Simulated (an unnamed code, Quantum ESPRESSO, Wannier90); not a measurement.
# straight Ga chain, spacing 2.55 Å: Wannier functions and conductance, part 2 of 5

How many channels does the wire offer, and does a small Wannier basis get them right? The wire: straight Ga chain, spacing 2.55 Å.

Quantum ESPRESSO 7.5 and Wannier90 3.1.0; plane-wave DFT, PBE, PseudoDojo norm-conserving pseudopotentials; cross-check by the unnamed code with PAW datasets.

So far. Step 2 (Self-consistent run): The run needed 8 iterations to bring the estimated error under 1e-07 Ry.

## (4) Neighbour list from wannier90 -pp

Level of this step: maximally localised Wannier functions and ballistic conductance; plane-wave DFT, PBE, PseudoDojo norm-conserving pseudopotentials (Wannier90).

The .win file sets projections and windows: states in the frozen window are kept exactly, the outer window gives room to disentangle.

wan.win

```
num_wann = 4
num_bands = 16
num_iter = 200
num_print_cycles = 20
conv_tol = 1e-8
conv_window = 5
guiding_centres = true
dis_num_iter = 1500
dis_conv_tol = 1e-8
dis_win_min = -13.0762
dis_win_max = 6.9238
dis_froz_max = -0.5762
search_shells = 120
fermi_energy = -2.0762

transport = true
transport_mode = bulk
one_dim_axis = z
dist_cutoff = 17.75
dist_cutoff_mode = one_dim
tran_win_min = -4.0
tran_win_max = 2.0
tran_energy_step = 0.02

bands_plot = true
bands_num_points = 96
begin kpoint_path
G 0.0 0.0 0.0 Z 0.0 0.0 0.5
end kpoint_path

begin projections
Ga:s;p
end projections

begin unit_cell_cart
ang
  8.0000000000 0.0000000000 0.0000000000
  0.0000000000 8.0000000000 0.0000000000
  0.0000000000 0.0000000000 2.5500000000
end unit_cell_cart

begin atoms_frac
  Ga 0.0000000000 0.0000000000 0.0000000000
end atoms_frac

mp_grid = 1 1 14
begin kpoints
  0.0 0.0 0.0000000000
  0.0 0.0 0.0714285714
  0.0 0.0 0.1428571429
  0.0 0.0 0.2142857143
  0.0 0.0 0.2857142857
  0.0 0.0 0.3571428571
  0.0 0.0 0.4285714286
  0.0 0.0 0.5000000000
  0.0 0.0 0.5714285714
  0.0 0.0 0.6428571429
  0.0 0.0 0.7142857143
  0.0 0.0 0.7857142857
  0.0 0.0 0.8571428571
  0.0 0.0 0.9285714286
end kpoints
```

Run with:

```console
> OMP_NUM_THREADS=1 wannier90.x -pp wan > wan.pp.log
```

What it wrote:

```text
+---------------------------------------------------+
             |                                                   |
             |                   WANNIER90                       |
             |                                                   |
             +---------------------------------------------------+
             |                                                   |
             |        Welcome to the Maximally-Localized         |
             |        Generalized Wannier Functions code         |
             |                             |
             |                                                   |
             |                                                   |
             |  Wannier90 Developer Group:                       |
             |    Giovanni Pizzi    (EPFL)                       |
             |    Valerio Vitale    (Cambridge)                  |
             |    David Vanderbilt  (Rutgers University)         |
             |    Nicola Marzari    (EPFL)                       |
             |    Ivo Souza         (Universidad del Pais Vasco) |
             |    Arash A. Mostofi  (Imperial College London)    |
             |    Jonathan R. Yates (University of Oxford)       |
             |                                                   |
             |  For the full list of Wannier90 3.x authors,      |
             |  please check the code documentation and the      |
             |  README on the GitHub page of the code            |
             |                                                   |
             |                                                   |
             |  Please cite                                      |
             |                                                   |
             |  [ref] "Wannier90 as a community code:            |
             |        new features and applications",            |
             |        G. Pizzi et al., J. Phys. Cond. Matt. 32,  |
             |        165902 (2020).                             |
             |            |
             |                                                   |
             |  in any publications arising from the use of      |
             |  this code. For the method please cite            |
             |                                                   |
             |  [ref] "Maximally Localized Generalised Wannier   |
             |         Functions for Composite Energy Bands"     |
             |         N. Marzari and D. Vanderbilt              |
             |         Phys. Rev. B 56 12847 (1997)              |
             |                                                   |
             |  [ref] "Maximally Localized Wannier Functions     |
             |         for Entangled Energy Bands"               |
             |         I. Souza, N. Marzari and D. Vanderbilt    |
             |         Phys. Rev. B 65 035109 (2001)             |
             |                                                   |
             |                                                   |
             | Copyright (c) 1996-2020                           |
             |        The Wannier90 Developer Group and          |
             |        individual contributors                    |
             |                                                   |
             |      Release: 3.1.0        5th March    2020      |
             |                                                   |
             | This program is free software; you can            |
             | redistribute it and/or modify it under the terms  |
             | of the GNU General Public License as published by |
             | the Free Software Foundation; either version 2 of |
             | the License, or (at your option) any later version|
             |                                                   |
             | This program is distributed in the hope that it   |
             | will be useful, but WITHOUT ANY WARRANTY; without |
             | even the implied warranty of MERCHANTABILITY or   |
             | FITNESS FOR A PARTICULAR PURPOSE. See the GNU     |
             | General Public License for more details.          |
             |                                                   |
             | You should have received a copy of the GNU General|
             | Public License along with this program; if not,   |
             | write to the Free Software Foundation, Inc.,      |
             | 675 Mass Ave, Cambridge, MA 02139, USA.           |
             |                                                   |
             +---------------------------------------------------+
[date or host left out]
             +---------------------------------------------------+

 ******************************************************************************
 * -> Using CODATA 2006 constant values                                       *
 *    (                      *
 * -> Using Bohr value from CODATA                                            *
 ******************************************************************************

 Running in serial (with parallel executable)

                                    ------
                                    SYSTEM
                                    ------

                              Lattice Vectors (Ang)
                    a_1     8.000000   0.000000   0.000000
                    a_2     0.000000   8.000000   0.000000
                    a_3     0.000000   0.000000   2.550000

                   Unit Cell Volume:     163.20000  (Ang^3)

                        Reciprocal-Space Vectors (Ang^-1)
                    b_1     0.785398   0.000000   0.000000
                    b_2     0.000000   0.785398   0.000000
                    b_3     0.000000   0.000000   2.463994

 *----------------------------------------------------------------------------*
 |   Site       Fractional Coordinate          Cartesian Coordinate (Ang)     |
 +----------------------------------------------------------------------------+
 | Ga   1   0.00000   0.00000   0.00000   |    0.00000   0.00000   0.00000    |
 *----------------------------------------------------------------------------*
                                ------------
                                K-POINT GRID
                                ------------

             Grid size =  1 x  1 x 14      Total points =   14

 *---------------------------------- MAIN ------------------------------------*
 |  Number of Wannier Functions               :                 4             |
 |  Number of Objective Wannier Functions     :                 4             |
[...]
|  Write on-site energies <0n|H|0n> to file  :                 F             |
 |  Use guiding centre to control phases      :                 T             |
 |  Use phases for initial projections        :                 F             |
 |  Iterations before starting guiding centres:                 0             |
 |  Iterations between using guiding centres  :                 1             |
 *----------------------------------------------------------------------------*
 *------------------------------- DISENTANGLE --------------------------------*
 |  Using band disentanglement                :                 T             |
 |  Total number of iterations                :              1500             |
 |  Mixing ratio                              :             0.500             |
 |  Convergence tolerence                     :         1.000E-08             |
 |  Convergence window                        :                 3             |
 *----------------------------------------------------------------------------*
 *-------------------------------- PLOTTING ----------------------------------*
 |  Plotting interpolated bandstructure       :                 T             |
 |   Number of K-path sections                :                 1             |
 |   Divisions along first K-path section     :                96             |
 |   Output format                            :           gnuplot             |
 |   Output mode                              :               s-k             |
 *----------------------------------------------------------------------------*
 |   K-space path sections:                                                   |
 |    From: G       0.000  0.000  0.000     To: Z       0.000  0.000  0.500   |
 *----------------------------------------------------------------------------*
 *------------------------------- TRANSPORT ----------------------------------*
 |  Transport mode                            :              bulk             |
 |   Hamiltonian from external files          :                 F             |
 |   System extended in                       :                 z             |
 |   Centre of the unit cell to which WF are translated (fract. coords):      |
 |                                       0.000000,    0.000000,    0.000000   |
 |  Fermi energy (eV)                         :            -2.076             |
 *----------------------------------------------------------------------------*

 *---------------------------------- K-MESH ----------------------------------*
 +----------------------------------------------------------------------------+
 |                    Distance to Nearest-Neighbour Shells                    |
 |                    ------------------------------------                    |
 |          Shell             Distance (Ang^-1)          Multiplicity         |
 |          -----             -----------------          ------------         |
 |             1                   0.176000                      2            |
 |             2                   0.351999                      2            |
 |             3                   0.527999                      2            |
 |             4                   0.703998                      2            |
 |             5                   0.785398                      4            |
 |             6                   0.804876                      8            |
 |             7                   0.860670                      8            |
 |             8                   0.879998                      2            |
 |             9                   0.946379                      8            |
 |            10                   1.054734                      8            |
 |            11                   1.055998                      2            |
 |            12                   1.110721                      4            |
 |            13                   1.124578                      8            |
 |            14                   1.165163                      8            |
 |            15                   1.179511                      8            |
 |            16                   1.229831                      8            |
[...]
|           113                   2.923469                      8            |
 |           114                   2.940959                      8            |
 |           115                   2.945768                     16            |
 |           116                   2.946673                      8            |
 |           117                   2.965375                     16            |
 |           118                   2.991993                      2            |
 |           119                   3.022281                     16            |
 |           120                   3.025809                     16            |
 +----------------------------------------------------------------------------+
 | The b-vectors are chosen automatically                                     |
 | The following shells are used:   1,  5                                     |
 +----------------------------------------------------------------------------+
 |                        Shell   # Nearest-Neighbours                        |
 |                        -----   --------------------                        |
 |                          1               2                                 |
 |                          5               4                                 |
 +----------------------------------------------------------------------------+
 | Completeness relation is fully satisfied [Eq. (B1), PRB 56, 12847 (1997)]  |
 +----------------------------------------------------------------------------+
 |                  b_k Vectors (Ang^-1) and Weights (Ang^2)                  |
 |                  ----------------------------------------                  |
 |            No.         b_k(x)      b_k(y)      b_k(z)        w_b           |
 |            ---        --------------------------------     --------        |
 |             1         0.000000    0.000000    0.176000    16.141604        |
 |             2         0.000000    0.000000   -0.176000    16.141604        |
 |             3         0.785398    0.000000    0.000000     0.810569        |
 |             4         0.000000    0.785398    0.000000     0.810569        |
 |             5         0.000000   -0.785398    0.000000     0.810569        |
 |             6        -0.785398    0.000000    0.000000     0.810569        |
 +----------------------------------------------------------------------------+
 |                           b_k Directions (Ang^-1)                          |
 |                           -----------------------                          |
 |            No.           x           y           z                         |
 |            ---        --------------------------------                     |
 |             1         0.000000    0.000000    0.176000                     |
 |             2         0.785398    0.000000    0.000000                     |
 |             3         0.000000    0.785398    0.000000                     |
 +----------------------------------------------------------------------------+

 *============================================================================*

 Starting a new Wannier90 calculation ...

 Exiting... wan.nnkp written.
```

Hardware: 1 MPI rank of AMD EPYC 7R43, shared host.

## (5) Overlaps and projections

pw2wannier90.x computes the overlaps between neighbouring k-points and the projections.

wan.p2w.in

```
&inputpp
  prefix = 'nscf'
  outdir = './out'
  seedname = 'wan'
  write_mmn = .true.
  write_amn = .true.
  write_unk = .false.
/
```

Run with:

```console
> OMP_NUM_THREADS=1 mpirun -n 2 pw2wannier90.x -in wan.p2w.in > wan.p2w.out
```

What it wrote:

```text
[banner, memory and clock lines left out]
Program PW2WANNIER v.7.5 starts

          URL

     Reading nscf_save data

     ./out/nscf.save/

     IMPORTANT: XC functional enforced from input :
     Exchange-correlation= PBE
                           (   1   4   3   4   0   0   0)
     Any further DFT definition will be discarded
     Please, verify this is what you really want

     Reading collected, re-writing distributed wavefunctions

      Spin CASE ( default = unpolarized )

  Wannier mode is: standalone

  -----------------
  *** Reading nnkp
  -----------------

  Checking info from wannier.nnkp file

  - Real lattice is ok
  - Reciprocal lattice is ok
  - K-points are ok
  - Number of wannier functions is ok (  4)
  - All guiding functions are given

  Projections:
    0.000000    0.000000    0.000000  0  1  1    1.000000
    0.000000    0.000000    0.000000  1  1  1    1.000000
    0.000000    0.000000    0.000000  1  2  1    1.000000
    0.000000    0.000000    0.000000  1  3  1    1.000000

  Reading data about k-point neighbours

  All neighbours are found

  Opening pp-files

  *** Compute  A projections

  Number of local k points =       14
       1       2       3       4       5       6       7       8       9      10
      11      12      13      14
  AMN calculated

  ---------------
  *** Compute  M
  ---------------

  Number of local k points =       14
       1       2       3       4       5       6       7       8       9      10
      11      12      13      14
  MMN calculated

  *** Orbital terms are not computed

  *** SHC terms are not computed

  ----------------
  *** Write bands
  ----------------

  *** Plot info is not printed

  *** Parity info is not printed

  ------------
  *** Stop pp
  ------------

     Internal routines:
```

(Continued in part 3 of 5.)

[Logs are printed without paths, hosts, clocks, repeated set-up lines and the standing remarks that a program may print on its own settings, such as how far it seeks lower states.]

[Hosts, paths, dates, database ids (printed as entryN), source tags and the programs' standing remarks are cut or masked in the printed files.]

[Maps of the electrostatic potential energy from the unnamed code leave out the sawtooth potential of an applied field or a dipole correction, so their vacuum need not be flat; planar profiles and work functions include it.]
